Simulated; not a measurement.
# Photoemission of amorphous Si3N4, part 2 of 6

Aim: make a small model of amorphous Si3N4 and see how disorder spreads its core levels and valence spectrum.

DFT, PBEsol, plane-wave PAW, default files, scalar-relativistic.

So far. Step 2 (Dynamics at 3500 K): Beyond half the shortest lattice vector, 3.9 Å, g(r) counts periodic images.

### 3. Dynamics at 1925 K

A short run with the thermostat set to 1925 K, starting from rest and too brief to equilibrate, lets it settle further; the cutoff and mesh are cut down, since only a plausible structure is wanted.

Contents of input.yaml:

```yaml
crystal:
  lattice:
    - [7.8404173681, 0.0, 0.0]
    - [0.0, 7.8404173681, 0.0]
    - [0.0, 0.0, 7.8404173681]
  atoms:
    - { symbol: Si, position: [0.7003064724, 0.903750555, 0.875884179] }
    - { symbol: Si, position: [0.2177710441, 0.499874156, 0.8551858016] }
    - { symbol: Si, position: [0.1982407557, 0.8456260698, 0.7974949266] }
    - { symbol: Si, position: [0.5319023769, 0.2234252303, 0.1986421885] }
    - { symbol: Si, position: [0.2226694088, 0.471720826, 0.5183260315] }
    - { symbol: Si, position: [0.4683059004, 0.6543793813, 0.2419217328] }
    - { symbol: Si, position: [0.1617496327, 0.5051954808, 0.1929803661] }
    - { symbol: Si, position: [0.8504271777, 0.7480402798, 0.4793294497] }
    - { symbol: Si, position: [0.6566715708, 0.0381852918, 0.5166370949] }
    - { symbol: Si, position: [0.1850699009, 1.170888462, 0.3047701397] }
    - { symbol: Si, position: [0.8918304728, 0.9009497473, 0.203184098] }
    - { symbol: Si, position: [0.4590180414, 0.1451148216, 0.6366054809] }
    - { symbol: Si, position: [0.9077837752, 0.1641535414, 0.904101853] }
    - { symbol: Si, position: [0.2516005891, -0.1113839819, 0.1079538111] }
    - { symbol: Si, position: [0.5725526005, 0.4674983515, 0.4944929291] }
    - { symbol: Si, position: [0.8068918458, 0.4350944304, 0.7535099533] }
    - { symbol: Si, position: [0.5366070217, 0.679272099, -0.0680220417] }
    - { symbol: Si, position: [0.8484620546, 0.4014989409, 0.2073931541] }
    - { symbol: "N", position: [0.7240250586, 0.8553047055, 0.6803308779] }
    - { symbol: "N", position: [-0.1043502069, 0.6881734903, 0.2585017183] }
    - { symbol: "N", position: [0.5649348797, 0.0763670446, 0.8800241411] }
    - { symbol: "N", position: [0.0291186994, 0.5456080702, 0.7165605042] }
    - { symbol: "N", position: [0.1799104767, 1.1738593499, 0.7340892255] }
    - { symbol: "N", position: [0.0867101972, 0.9905052703, 0.2540118882] }
    - { symbol: "N", position: [0.1235569955, 0.3707540197, 0.3821140109] }
    - { symbol: "N", position: [0.2105923033, 0.7264694438, 0.2155479726] }
    - { symbol: "N", position: [0.6896617379, 0.2776020335, 0.3736595314] }
    - { symbol: "N", position: [0.8779229659, 0.9706695684, 0.9840435263] }
    - { symbol: "N", position: [0.3190601556, 0.6714220885, -0.2158464002] }
    - { symbol: "N", position: [0.6790352359, 0.4599822338, -0.0619768141] }
    - { symbol: "N", position: [0.7143397885, 0.3505323761, 0.0586461601] }
    - { symbol: "N", position: [0.487842663, 0.6586922048, 0.4451128902] }
    - { symbol: "N", position: [0.1733595729, 0.351434329, 0.0275951064] }
    - { symbol: "N", position: [-0.0284157549, 0.565850739, 0.2103056901] }
    - { symbol: "N", position: [0.4217359066, 0.4307948021, 0.1741467976] }
    - { symbol: "N", position: [0.0870810619, 1.0646182276, 0.78055592] }
    - { symbol: "N", position: [0.3917778034, 0.1304653961, 0.3279546481] }
    - { symbol: "N", position: [0.4637013189, 0.3909028695, 0.7049951874] }
    - { symbol: "N", position: [0.0122096586, 0.2789948981, 0.0729196498] }
    - { symbol: "N", position: [0.7844237357, -0.0705645607, 0.409364284] }
    - { symbol: "N", position: [0.5077592173, 0.0596310132, 0.051713016] }
    - { symbol: "N", position: [0.7757444317, 0.5552069574, 0.5815420632] }
kpoints:
  mp_grid: { grid: [1, 1, 1] }
scf:
  occupations: { method: fermi_dirac, width: 0.1 }
  n_extra_bands: 27
hamiltonian:
  xc: pbesol
  pseudopotentials: { kind: paw }
output:
  forces: true
basis:
  ecutwfc: 320
md:
  timestep: 1.5
  n_steps: 120
  ensemble: nvt_langevin
  temperature: 1925
  seed: 2
```

Command:

```
dft run input.yaml --threads 8 --pin off --max-ram 40960MiB --backend cuda --events-out ev --progress --plain --runs-dir out
```

Numbers of over 12 decimals in the logs are rounded to 6 here.

The program printed:

```text
[...]
Crystal: 42 atoms, lattice volume = 481.967 Å³
Basis set: ecut = 320 eV, 6235 PW (Γ), exchange–correlation on 96×96×96 points (8 copies of the dense FFT grid, shifted against one another)
Bands: 123, of which v1, the nominal top of the filled ones, is band 96 counted from 1 (95 counted from 0)
Symmetry: 1 space group operations
k-points: 1
[...]
SCF iter   1: F=—  HF=-20254.318440 eV  |F-HF|=—  |Δ(HF+E_count)|=         —  Δρ=2.11e-2  dr2=2.36e0  ethr=1.77e-3  ⟨swp⟩=8.0  Hψ=603  notcnv=0
[...]
SCF iter   2: F=—  HF=-20254.292773 eV  |F-HF|=—  |Δ(HF+E_count)|=   2.57e-2  Δρ=1.89e-2  dr2=2.31e0  ethr=1.23e-3  ⟨swp⟩=3.0  Hψ=264  notcnv=0  defer=7
[...]
SCF iter  13: F=-20253.826007 eV  HF=-20253.826007 eV  |F-HF|=2.02e-8  |Δ(HF+E_count)|=   1.39e-8  Δρ=1.99e-6  dr2=2.71e-8  ethr=2.19e-11  ⟨swp⟩=4.0  Hψ=405  notcnv=0
SCF 1 converged in 13 iterations: F = -20253.826007 eV  dr2 = 2.71e-8
[...]
md step     0: t =     0.00 fs  T =     0.0 K  F+E_penalty+E_count = -20253.82600707 eV  E_kin = 0.000000 eV  (13 SCF iters)
[...]
SCF 2 converged in 9 iterations: F = -20254.453595 eV  dr2 = 2.12e-8
md step     1: t =     1.50 fs  T =   169.8 K  F+E_penalty+E_count = -20254.45359469 eV  E_kin = 0.922066 eV  (9 SCF iters)
[...]
SCF 4 converged in 11 iterations: F = -20258.268370 eV  dr2 = 2.46e-8
[...]
md step     4: t =     6.00 fs  T =  1371.1 K  F+E_penalty+E_count = -20260.44117576 eV  E_kin = 7.443452 eV  (12 SCF iters)
[... from here on, the SCF cycles and remarks between the steps are left out ...]
md step     7: t =    10.50 fs  T =  2275.5 K  F+E_penalty+E_count = -20265.17685411 eV  E_kin = 12.353667 eV  (9 SCF iters)
md step    10: t =    15.00 fs  T =  2468.3 K  F+E_penalty+E_count = -20266.54075477 eV  E_kin = 13.400087 eV  (12 SCF iters)
md step    13: t =    19.50 fs  T =  2366.1 K  F+E_penalty+E_count = -20266.40613195 eV  E_kin = 12.845495 eV  (9 SCF iters)
md step    16: t =    24.00 fs  T =  2329.0 K  F+E_penalty+E_count = -20266.04123142 eV  E_kin = 12.643791 eV  (8 SCF iters)
md step    19: t =    28.50 fs  T =  2259.0 K  F+E_penalty+E_count = -20266.02214400 eV  E_kin = 12.263904 eV  (10 SCF iters)
md step    22: t =    33.00 fs  T =  2093.4 K  F+E_penalty+E_count = -20265.27394768 eV  E_kin = 11.364762 eV  (10 SCF iters)
md step    23: t =    34.50 fs  T =  2072.0 K  F+E_penalty+E_count = -20264.98486911 eV  E_kin = 11.248829 eV  (10 SCF iters)
md step    24: t =    36.00 fs  T =  2085.3 K  F+E_penalty+E_count = -20264.75569569 eV  E_kin = 11.320708 eV  (10 SCF iters)
md step    25: t =    37.50 fs  T =  2042.6 K  F+E_penalty+E_count = -20264.72059191 eV  E_kin = 11.089039 eV  (9 SCF iters)
md step    26: t =    39.00 fs  T =  2074.0 K  F+E_penalty+E_count = -20264.97110712 eV  E_kin = 11.259335 eV  (10 SCF iters)
md step    27: t =    40.50 fs  T =  2133.4 K  F+E_penalty+E_count = -20265.39859494 eV  E_kin = 11.581863 eV  (9 SCF iters)
md step    28: t =    42.00 fs  T =  2198.2 K  F+E_penalty+E_count = -20265.84552690 eV  E_kin = 11.933956 eV  (9 SCF iters)
md step    29: t =    43.50 fs  T =  2175.3 K  F+E_penalty+E_count = -20266.18390659 eV  E_kin = 11.809275 eV  (8 SCF iters)
md step    30: t =    45.00 fs  T =  2229.0 K  F+E_penalty+E_count = -20266.32652643 eV  E_kin = 12.101279 eV  (11 SCF iters)
md step    31: t =    46.50 fs  T =  2161.2 K  F+E_penalty+E_count = -20266.25184609 eV  E_kin = 11.733008 eV  (8 SCF iters)
md step    32: t =    48.00 fs  T =  2120.7 K  F+E_penalty+E_count = -20266.10634297 eV  E_kin = 11.513163 eV  (8 SCF iters)
md step    33: t =    49.50 fs  T =  2049.5 K  F+E_penalty+E_count = -20266.01040576 eV  E_kin = 11.126637 eV  (8 SCF iters)
md step    34: t =    51.00 fs  T =  2121.1 K  F+E_penalty+E_count = -20266.03993244 eV  E_kin = 11.515273 eV  (9 SCF iters)
md step    35: t =    52.50 fs  T =  2216.2 K  F+E_penalty+E_count = -20266.25739248 eV  E_kin = 12.031470 eV  (9 SCF iters)
md step    36: t =    54.00 fs  T =  2251.6 K  F+E_penalty+E_count = -20266.55464743 eV  E_kin = 12.223605 eV  (8 SCF iters)
md step    37: t =    55.50 fs  T =  2214.4 K  F+E_penalty+E_count = -20266.83201820 eV  E_kin = 12.021895 eV  (8 SCF iters)
md step    38: t =    57.00 fs  T =  2152.9 K  F+E_penalty+E_count = -20267.01575983 eV  E_kin = 11.687889 eV  (9 SCF iters)
md step    39: t =    58.50 fs  T =  2089.5 K  F+E_penalty+E_count = -20267.10645258 eV  E_kin = 11.343606 eV  (9 SCF iters)
md step    40: t =    60.00 fs  T =  2032.2 K  F+E_penalty+E_count = -20267.18027498 eV  E_kin = 11.032638 eV  (12 SCF iters)
md step    41: t =    61.50 fs  T =  2068.7 K  F+E_penalty+E_count = -20267.28864256 eV  E_kin = 11.231006 eV  (9 SCF iters)
md step    42: t =    63.00 fs  T =  2018.7 K  F+E_penalty+E_count = -20267.41590167 eV  E_kin = 10.959467 eV  (9 SCF iters)
md step    43: t =    64.50 fs  T =  2066.5 K  F+E_penalty+E_count = -20267.55036550 eV  E_kin = 11.218619 eV  (9 SCF iters)
md step    44: t =    66.00 fs  T =  2032.4 K  F+E_penalty+E_count = -20267.69725169 eV  E_kin = 11.033901 eV  (9 SCF iters)
md step    45: t =    67.50 fs  T =  1920.3 K  F+E_penalty+E_count = -20267.81295719 eV  E_kin = 10.425326 eV  (10 SCF iters)
md step    46: t =    69.00 fs  T =  1921.4 K  F+E_penalty+E_count = -20267.89808877 eV  E_kin = 10.431225 eV  (9 SCF iters)
[...]
SCF iter   1: F=—  HF=-20267.961254 eV  |F-HF|=—  |Δ(HF+E_count)|=         —  Δρ=1.51e-3  dr2=1.46e-2  ethr=2.65e-5  ⟨swp⟩=4.0  Hψ=299  notcnv=0  defer=9
[...]
SCF iter   9: F=-20267.959277 eV  HF=-20267.959277 eV  |F-HF|=2.10e-8  |Δ(HF+E_count)|=   1.54e-8  Δρ=2.05e-6  dr2=2.87e-8  ethr=2.19e-11  ⟨swp⟩=4.0  Hψ=397  notcnv=0
SCF 48 converged in 9 iterations: F = -20267.959277 eV  dr2 = 2.87e-8
md step    47: t =    70.50 fs  T =  2020.2 K  F+E_penalty+E_count = -20267.95927722 eV  E_kin = 10.967483 eV  (9 SCF iters)
[...]
SCF iter   1: F=—  HF=-20267.969026 eV  |F-HF|=—  |Δ(HF+E_count)|=         —  Δρ=1.28e-3  dr2=9.08e-3  ethr=7.59e-5  ⟨swp⟩=4.0  Hψ=269  notcnv=0  defer=9
[...]
```

Wall time 26 s (1 × NVIDIA GB200 with 8 threads of Arm Neoverse V2, shared host); peak memory 1 GiB; 49 s of CPU time.

The trajectory, sampled:

```csv
time (fs),T (K),potential (meV/atom)
0.0,0,0.0
12.0,2494,-288.3
24.0,2329,-290.8
36.0,2085,-260.2
48.0,2121,-292.4
60.0,2032,-318.0
72.0,1981,-336.7
84.0,1916,-353.3
96.0,2042,-351.7
108.0,1781,-335.0
120.0,2039,-363.1
132.0,1842,-347.2
144.0,1792,-357.1
156.0,1611,-355.2
168.0,1680,-337.2
180.0,2240,-391.9
```

Mean square displacement at the end: Si 0.47 Å², N 0.67 Å².

From the last frames. The pair distribution g(r) by r; read off at these points:

| r (Å) | N–N | N–Si | Si–Si |
| --- | --- | --- | --- |
| 0.03 | 0 | 0 | 0 |
| 0.24 | 0 | 0 | 0 |
| 0.38 | 0 | 0 | 0 |
| 0.58 | 0 | 0 | 0 |
| 0.79 | 0 | 0 | 0 |
| 0.99 | 0 | 0 | 0 |
| 1.13 | 0 | 0 | 0 |
| 1.34 | 1.49 | 0 | 0 |
| 1.41 | 1.72 | 0 | 0 |
| 1.54 | 0.305 | 0.204 | 0 |
| 1.75 | 0 | 5.34 | 0 |
| 1.89 | 0 | 4.18 | 0 |
| 2.09 | 0 | 0.850 | 0 |
| 2.30 | 0.0459 | 0.184 | 0.163 |
| 2.44 | 1.15 | 0.245 | 0.582 |
| 2.64 | 2.33 | 0.672 | 0.495 |
| 2.71 | 2.38 | 0.617 | 0.764 |
| 2.85 | 1.77 | 0.579 | 1.06 |
| 2.92 | 1.97 | 0.685 | 1.98 |
| 3.05 | 1.72 | 0.937 | 2.45 |
| 3.19 | 0.978 | 0.986 | 1.87 |
| 3.40 | 0.989 | 1.02 | 1.16 |
| 3.60 | 0.823 | 0.898 | 1.23 |
| 3.74 | 0.955 | 1.26 | 0.494 |
| 3.94 | 0.764 | 1.27 | 0.693 |
| 4.15 | 0.831 | 0.948 | 1.35 |
| 4.36 | 0.946 | 1.24 | 1.43 |
| 4.49 | 0.565 | 0.937 | 0.555 |
| 4.70 | 1.14 | 1.14 | 0.918 |
| 4.91 | 1.09 | 1.33 | 0.843 |
| 5.11 | 1.33 | 0.929 | 0.628 |
| 5.25 | 1.33 | 0.881 | 1.06 |
| 5.45 | 1.26 | 0.914 | 1.12 |

Beyond half the shortest lattice vector, 3.9 Å, g(r) counts periodic images.

This step gave:

* free energy: -20270.2872 eV
* energy at zero smearing: -20270.1970 eV
* smearing term TS: 0.1805 eV
* Fermi energy: 8.332 eV
* gap by band count: 0.3253 eV

[end of part 2 of 6]

[Logs are printed without paths, hosts, clocks, repeated set-up lines and the standing remarks that a program may print on its own settings, such as how far it seeks lower states.]

[Hosts, paths, dates, database ids (printed as entryN), source tags and the programs' standing remarks are cut or masked in the printed files.]

[Maps of the electrostatic potential energy from the program leave out the sawtooth potential of an applied field or a dipole correction, so their vacuum need not be flat; work functions include it.]
